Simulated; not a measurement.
# In2Te2 bilayer (AB) in a perpendicular field, part 3 of 3

Wanted: the out-of-plane response of the In2Te2 bilayer (AB). A positive field points along +c.

Plane-wave DFT, LDA, built-in PAW (the session's first sound run).

So far. Step 7 (Single point, field -0.3 V/Å): The dipole is -0.400 e·Å, -0.405 e·Å from its value without field, and the gap 0.875 eV. Step 8 (Response, atoms held): The induced dipole is that of a conductor 15.61 Å thick.

## Step 9: With spin-orbit coupling

This step: plane-wave DFT, PBE, fully relativistic PAW with spin-orbit coupling.

Heavy atoms split their bands by spin-orbit coupling, so this run uses fully relativistic files and two-component states.

input.yaml

```yaml
crystal:
  lattice:
    - [4.2495799868, 0.0, 0.0]
    - [-2.1247899934, 3.680244224, 0.0]
    - [0.0, 0.0, 32.0319437387]
  atoms:
    - { symbol: Te, position: [0.3333333333, 0.6666666667, 0.2809695245] }
    - { symbol: In, position: [0.0, 0.0, 0.32376459] }
    - { symbol: In, position: [0.0, 0.0, 0.4091323416] }
    - { symbol: Te, position: [0.3333333333, 0.6666666667, 0.4520995391] }
    - { symbol: Te, position: [0.6666666667, 0.3333333333, 0.5477442635] }
    - { symbol: In, position: [0.3333333333, 0.6666666667, 0.5908569796] }
    - { symbol: In, position: [0.3333333333, 0.6666666667, 0.6762342912] }
    - { symbol: Te, position: [0.6666666667, 0.3333333333, 0.7190304755] }
kpoints:
  mp_grid: { grid: [12, 12, 1] }
  band_path: { path: [[0, 0, 0], [0.12, 0, 0]], npoints: 24 }
hamiltonian:
  xc: pbe
  pseudopotentials: { kind: paw_fr }
magnetization:
  noncollinear: true
  spin_orbit: true
scf:
  occupations: { method: fermi_dirac, width: 0.05 }
  convergence: { dr2_threshold: 1.0e-09 }
efield:
  axis: 3
  dipole_correction: true
  ramp_position: 0.97
  ramp_width: 0.06
  amplitude: 0
output:
  write_potential: true
  write_density: true
  volumetric_format: npy
```

Command:

```sh
$ dft run input.yaml --threads 4 --pin off --max-ram 12288MiB --backend cpu --events-out ev --progress --plain --runs-dir out
```

Numbers of over 12 decimals in the logs are rounded to 6 here.

What it wrote:

```text
[...]
non-collinear run that drives no moment, with spin-orbit: no starting moment large enough to seed its density (crystal.atoms[].spin), no starting occupations that ask for one, no magnetisation constraint and no magnetic field, so the semilocal B_xc is pinned to zero
Crystal: 8 atoms, lattice volume = 500.963 Å³
Basis set: ecut = 420 eV, 9737 PW (Γ)
Bands: 140, of which v1, the nominal top of the filled ones, is band 116 counted from 1 (115 counted from 0)
Symmetry: 6 space group operations + 6 with time reversal
[...]
k-points: 19 of 144 (time reversal used)
Projection manifold: j_resolved (fully-relativistic pseudo-atomic orbitals)
[...]
SCF iter   1: F=—  HF=-50332.532624 eV  |F-HF|=—  |Δ(HF+E_count)|=         —  Δρ=1.58e-2  dr2=1.68e0  dr2_m=0.00e0 (ungated)  ethr=1.45e-3  |M|=0.00e0 ∫|m|=0.00e0 μB  |m|>n=0.0e0 m-floor=0.0e0 τ_xc=0.0e0  β_m=0.30  p=0.000 e·Å  D=2.63e-10 V/Å  ΔV_dip=-0.00 eV  dr2_dipole=1.96e-4  V_vac-E_F(+/−)=4.82/4.82 eV  ⟨swp⟩=3.8  Hψ=16447  notcnv=0
[...]
spin=Noncollinear: Resta preconditioning applied to the charge; magnetization (m_x, m_y, m_z) channels mix plain (no charge-response kernel on spin).
SCF iter   2: F=—  HF=-50332.273263 eV  |F-HF|=—  |Δ(HF+E_count)|=   2.59e-1  Δρ=1.13e-2  dr2=6.65e-1  dr2_m=0.00e0 (ungated)  ethr=1.45e-3  |M|=0.00e0 ∫|m|=0.00e0 μB  |m|>n=0.0e0 m-floor=0.0e0 τ_xc=0.0e0  β_m=0.54  p=0.005 e·Å  D=1.67e-3 V/Å  ΔV_dip=-0.05 eV  dr2_dipole=4.15e-5  V_vac-E_F(+/−)=4.72/4.77 eV  ⟨swp⟩=2.9  Hψ=3218  notcnv=0  defer=26
[...]
SCF iter  13: F=-50332.201021 eV  HF=-50332.201021 eV  |F-HF|=2.04e-10  |Δ(HF+E_count)|=   5.36e-9  Δρ=1.77e-7  dr2=2.50e-10  dr2_m=0.00e0 (ungated)  ethr=1.00e-12  |M|=0.00e0 ∫|m|=0.00e0 μB  |m|>n=0.0e0 m-floor=0.0e0 τ_xc=0.0e0  p=0.005 e·Å  D=1.68e-3 V/Å  ΔV_dip=-0.05 eV  dr2_dipole=7.94e-13  V_vac-E_F(+/−)=4.29/4.34 eV  ⟨swp⟩=12.8  Hψ=10578  notcnv=0
SCF 1 converged in 13 iterations: F = -50332.201021 eV  dr2 = 2.50e-10
[...]
SCF converged after 13 iterations
Magnetization: |M| = 0.0000 μB,  M = (+0.0000, +0.0000, +0.0000) μB
Absolute magnetization: 0.0000 μB (∫|m|)
  site 0: m = (+0.0000, +0.0000, +0.0000) μB, |m| = 0.0000 μB  (R = 1.16 Å)
  site 1: m = (+0.0000, +0.0000, +0.0000) μB, |m| = 0.0000 μB  (R = 1.13 Å)
  site 2: m = (+0.0000, +0.0000, +0.0000) μB, |m| = 0.0000 μB  (R = 1.13 Å)
  site 3: m = (+0.0000, +0.0000, +0.0000) μB, |m| = 0.0000 μB  (R = 1.16 Å)
  site 4: m = (+0.0000, +0.0000, +0.0000) μB, |m| = 0.0000 μB  (R = 1.16 Å)
  site 5: m = (+0.0000, +0.0000, +0.0000) μB, |m| = 0.0000 μB  (R = 1.13 Å)
  site 6: m = (+0.0000, +0.0000, +0.0000) μB, |m| = 0.0000 μB  (R = 1.13 Å)
  site 7: m = (+0.0000, +0.0000, +0.0000) μB, |m| = 0.0000 μB  (R = 1.16 Å)
Free energy (F): -50332.201021 eV
[...]
Internal energy: -50332.201015 eV  (E = F + TS)
E sigma→0 (E₀):  -50332.201018 eV
Entropy (-TS):   -0.000006 eV (-0.001 meV/atom)
Fermi energy:    2.417192 eV
Dipole field:    D = 0.001682 V/Å  (p = 0.004658 e·Å, saw-weighted, corrected)
Work function:   Φ+ = 4.2863 eV   Φ− = 4.3402 eV
[...]
--- Band table (eV; the first three rows and the last of 19) ---
  k-point 0: bands = [... 112 lower, 1.5169, 1.5169, 1.8735, 1.8735, 2.9583, 2.9583, 3.5806, 3.5806, ... 20 higher]
  k-point 1: bands = [... 112 lower, 1.3455, 1.3492, 1.9072, 1.9185, 3.4003, 3.4188, 3.8032, 3.8372, ... 20 higher]
  k-point 2: bands = [... 112 lower, 1.2562, 1.2609, 1.7749, 1.7836, 3.8099, 3.8442, 3.9380, 3.9805, ... 20 higher]
  k-point 18: bands = [... 112 lower, 0.1146, 0.1617, 0.3292, 0.3770, 3.3684, 3.3986, 3.6221, 3.6804, ... 20 higher]
```

Elapsed: 3.3 min, on 4 threads of Intel Xeon Platinum 8375C at 2.90GHz (Ice Lake), shared host; peak memory 5.9 GiB; 13 min of CPU time.

This step gave:

| Item | Value |
| --- | --- |
| dipole along the normal | 0.004658 e·Å |
| gap along the path | 1.040 eV |
| smallest direct gap along the path | 1.085 eV |
| step between the vacuum levels | -0.05391 eV |
| gap, the smaller of path and mesh | 0.9670 eV |

Electronic bands along the path, in eV, zero at the Fermi level of the run, which the smearing sets inside the gap:

| point | band 113 | band 114 | band 115 | band 116 | band 117 | band 118 | band 119 | band 120 |
| --- | --- | --- | --- | --- | --- | --- | --- | --- |
| Γ | -0.90 | -0.90 | -0.54 | -0.54 | 0.54 | 0.54 | 1.16 | 1.16 |
| halfway | -1.03 | -1.02 | -0.52 | -0.50 | 0.81 | 0.82 | 1.30 | 1.33 |
| end | -1.12 | -1.11 | -0.54 | -0.53 | 1.24 | 1.26 | 1.49 | 1.52 |

The gap is 0.97 eV. The band edges sampled here don't span that gap, so no ionisation energy or affinity is read off.

## Step 10: Spin splitting near the zone centre, field 0

This step: plane-wave DFT, PBE, fully relativistic PAW with spin-orbit coupling; spin splitting near the zone centre.

Levels that meet at the zone centre are followed outwards; a split that grows in proportion to k gives the Rashba parameter as ΔE/2k.

This step gave:

- largest split over 2k that stays linear in k: 0.1655 eV Å

Groups of levels that meet at the zone centre and whose split, tested at two k, grows in proportion to k or stays under 1 meV; groups that fail this test are left out. Spin splitting, by row:

| level at the first point (eV from the Fermi level) | states | split at k = 0.034 1/A (eV) | split over 2k (eV Å) |
| --- | --- | --- | --- |
| -1.99 | 2 | 0.0061 | 0.08932 |
| -1.244 | 2 | 0.0052 | 0.07615 |
| -1.072 | 2 | 3.00e-4 | 0 |
| -0.5437 | 2 | 0.0059 | 0.0864 |
| 0.5411 | 2 | 0.0073 | 0.1069 |
| 1.163 | 2 | 0.0113 | 0.1655 |

## Step 11: With spin-orbit coupling, field 0.3 V/Å

This step: plane-wave DFT, PBE, fully relativistic PAW with spin-orbit coupling.

The same in a field along the normal.

input.yaml: that of step 9 with these lines changed.

```diff
@@ -29,5 +29,5 @@
   dipole_correction: true
-  ramp_position: 0.97
-  ramp_width: 0.06
-  amplitude: 0
+  ramp_position: 0.969
+  ramp_width: 0.0619
+  amplitude: 0.3
 output:
```

What it wrote:

```text
[...]
Crystal: 8 atoms, lattice volume = 500.963 Å³
Basis set: ecut = 420 eV, 9737 PW (Γ)
Bands: 140, of which v1, the nominal top of the filled ones, is band 116 counted from 1 (115 counted from 0)
Symmetry: 6 space group operations + 6 with time reversal
[...]
k-points: 19 of 144 (time reversal used)
[...]
k-point 0: bands = [... 112 lower, 1.5657, 1.5657, 1.8830, 1.8830, 2.9321, 2.9321, 3.5910, 3.5910, ... 20 higher]
  k-point 1: bands = [... 112 lower, 1.3460, 1.3704, 1.9206, 1.9216, 3.3645, 3.3824, 3.8394, 3.8446, ... 20 higher]
  k-point 2: bands = [... 112 lower, 1.2477, 1.2587, 1.7836, 1.7889, 3.7688, 3.8015, 3.9387, 3.9394, ... 20 higher]
  k-point 18: bands = [... 112 lower, 0.1736, 0.2851, 0.3521, 0.3956, 3.3780, 3.4584, 3.4999, 3.5559, ... 20 higher]
[key lines of the parts left out:]
SCF converged after 15 iterations
Magnetization: |M| = 0.0000 μB,  M = (+0.0000, +0.0000, +0.0000) μB
Free energy (F): -50332.262952 eV
Fermi energy:    2.416082 eV
Dipole field:    D = 0.147485 V/Å  (p = 0.408312 e·Å, saw-weighted, corrected)
```

Elapsed: 3.7 min, on 4 threads; peak memory 5.9 GiB; 15 min of CPU time.

This step gave:

| Item | Value |
| --- | --- |
| dipole along the normal | 0.4083 e·Å |
| gap along the path | 1.010 eV |
| smallest direct gap along the path | 1.049 eV |
| gap, the smaller of path and mesh | 0.9551 eV |

The dipole is 0.408 e·Å, and the gap 0.955 eV.

## Step 12: Spin splitting near the zone centre, field 0.3 V/Å

This step: plane-wave DFT, PBE, fully relativistic PAW with spin-orbit coupling; spin splitting near the zone centre.

This step gave:

| Quantity | Value |
| --- | --- |
| largest split over 2k that stays linear in k | 0.5565 eV Å |

## Step 13: A changed input

This step: plane-wave DFT, LDA, built-in PAW.

An input spoilt on purpose, to show how the run answers: it repeats the earlier run at 0.1 V/Å with efield.axis from 3 to 0, and scf.max_iter set to 60.

input.yaml, the sections that differ from step 11:

```yaml
kpoints:
  mp_grid: { grid: [12, 12, 1] }
  band_path:
    path: [[0, 0, 0], [0.5, 0, 0], [0.33333333, 0.33333333, 0], [0, 0, 0]]
    npoints: 16
hamiltonian:
  xc: lda
scf:
  occupations: { method: fermi_dirac, width: 0.05 }
  convergence: { dr2_threshold: 1.0e-10 }
  max_iter: 60
efield:
  axis: 0
  dipole_correction: true
  ramp_position: 0.97
  ramp_width: 0.06
  amplitude: 0.1
# crystal, output: as in step 11
# magnetization: removed
```

What it wrote:

```text
Error: invalid value for `efield.axis`: must be in [1, 3]; got 0
```

Run time: 0.02 s. Hardware: 4 threads; peak memory 0.042 GiB.

The program refused the input before any cycle.

The program's message: “Error: invalid value for `efield.axis`: must be in [1, 3]; got 0”

The fault put into the input: an axis of 0, outside the range 1 to 3.

## Step 14: A changed input

This step: plane-wave DFT, LDA, built-in PAW, but for the change named below.

Another changed input: it repeats the earlier run at 0.1 V/Å with basis.ecutwfc to 22.0 Ry and hamiltonian.dispersion to d3bj.

input.yaml: that of step 13 with these lines changed.

```diff
@@ -21,2 +21,3 @@
   xc: lda
+  dispersion: d3bj
 scf:
@@ -24,5 +25,4 @@
   convergence: { dr2_threshold: 1.0e-10 }
-  max_iter: 60
 efield:
-  axis: 0
+  axis: 3
   dipole_correction: true
@@ -35 +35,3 @@
   volumetric_format: npy
+basis:
+  ecutwfc: "22.0 Ry"
```

What it wrote:

```text
Warning: basis.ecutwfc = 299.325248705868 eV is below the records' recommended 420 eV, and the density's cutoff is lower with it unless basis.ecutrho_ratio is high enough to keep the records' density cutoff: compare with a run at a higher cutoff
Warning: the engine holds no damping parameters fitted to this dispersion correction and functional, so the run takes those fitted to pbe (hamiltonian.dispersion, under Limitations)
[...]
Crystal: 8 atoms, lattice volume = 500.963 Å³
Basis set: ecut = 299.325248705868 eV, 5773 PW (Γ)
Bands: 70, of which v1, the nominal top of the filled ones, is band 58 counted from 1 (57 counted from 0)
Symmetry: 6 space group operations
[...]
k-points: 19 of 144 (time reversal used)
[...]
SCF iter  15: F=-49141.390805 eV  HF=-49141.390805 eV  |F-HF|=6.55e-11  |Δ(HF+E_count)|=  2.91e-11  Δρ=3.39e-8  dr2=4.32e-11  ethr=1.00e-12  p=0.140 e·Å  D=5.04e-2 V/Å  ΔV_dip=-1.61 eV  dr2_dipole=7.97e-15  V_vac-E_F(+/−)=5.29/3.96 eV  ⟨swp⟩=10.6  Hψ=3388  notcnv=0
SCF 1 converged in 15 iterations: F = -49141.390805 eV  dr2 = 4.32e-11
[...]
SCF converged after 15 iterations
Free energy (F): -49141.390805 eV
[...]
Internal energy: -49141.390798 eV  (E = F + TS)
E sigma→0 (E₀):  -49141.390801 eV
Entropy (-TS):   -0.000007 eV (-0.001 meV/atom)
Fermi energy:    2.028632 eV
Dipole field:    D = 0.050400 V/Å  (p = 0.139533 e·Å, saw-weighted, corrected)
Work function:   not extracted (applied field tilts the vacuum); planar V_es + V_field profile in the machine report
[...]
--- Band table (eV; the first three rows and the last of 19) ---
  k-point 0: bands = [... 54 lower, 0.8485, 0.9483, 0.9483, 1.4361, 2.4862, 3.1664, 3.4896, 3.5769, ... 8 higher]
  k-point 1: bands = [... 54 lower, 0.7484, 0.8575, 0.8678, 1.5305, 2.9651, 3.4253, 3.8472, 3.8997, ... 8 higher]
  k-point 2: bands = [... 54 lower, 0.5021, 0.6550, 0.8627, 1.4284, 3.4340, 3.5556, 3.7937, 3.9524, ... 8 higher]
  k-point 18: bands = [... 54 lower, -0.4160, -0.3832, -0.1001, 0.0504, 3.0440, 3.2722, 3.5970, 3.6654, ... 8 higher]
```

The job ended after 19 s (4 threads; peak memory 1.2 GiB).

| quantity | this run | earlier run | difference |
| --- | --- | --- | --- |
| dipole along the normal (e·Å) | 0.1395 | 0.1395 | 5.0e-6 |
| gap along the path (eV) | 0.9525 | 0.9558 | -0.0033 |
| smallest direct gap along the path (eV) | 1.050 | 1.053 | -0.0030 |

Nothing in the table moves by 0.01 in its unit (for the dipole 0.5 % and 5e-5 e·Å).

The change did no harm here.

## Step 15: Outcome

- gap without field: 0.952 eV
- ionisation energy, upper face: 5.12 eV
- electron affinity, upper face: 4.17 eV
- step between the vacuum levels: -0.0540 eV
- equivalent conductor thickness, atoms held: 15.6 Å
- largest split over 2k that stays linear in k at 0 V/Å: 0.165 eV Å
- largest split over 2k that stays linear in k at 0.3 V/Å: 0.556 eV Å

**Reading.** The induced dipole equals that of a perfect conductor 15.61 Å thick, while the outer atoms lie 14.03 Å apart; an out-of-plane ε follows only once a thickness t is chosen, by 1 − 1/ε = 15.61 Å / t. The two faces differ: the vacuum level above lies 0.05 eV lower than the one below. The gap goes from 0.95 eV to 0.89 eV at 0.5 V/Å. With the field reversed the gap is 0.87 eV at -0.3 V/Å. Semilocal functionals give gaps that are too small, and excitons are not included. The field series itself is without spin-orbit coupling.

[Logs are printed without paths, hosts, clocks, repeated set-up lines and the standing remarks that a program may print on its own settings, such as how far it seeks lower states.]

[Hosts, paths, dates, database ids (printed as entryN), source tags and the programs' standing remarks are cut or masked in the printed files.]

[Maps of the electrostatic potential energy from the program leave out the sawtooth potential of an applied field or a dipole correction, so their vacuum need not be flat; planar profiles and work functions include it.]
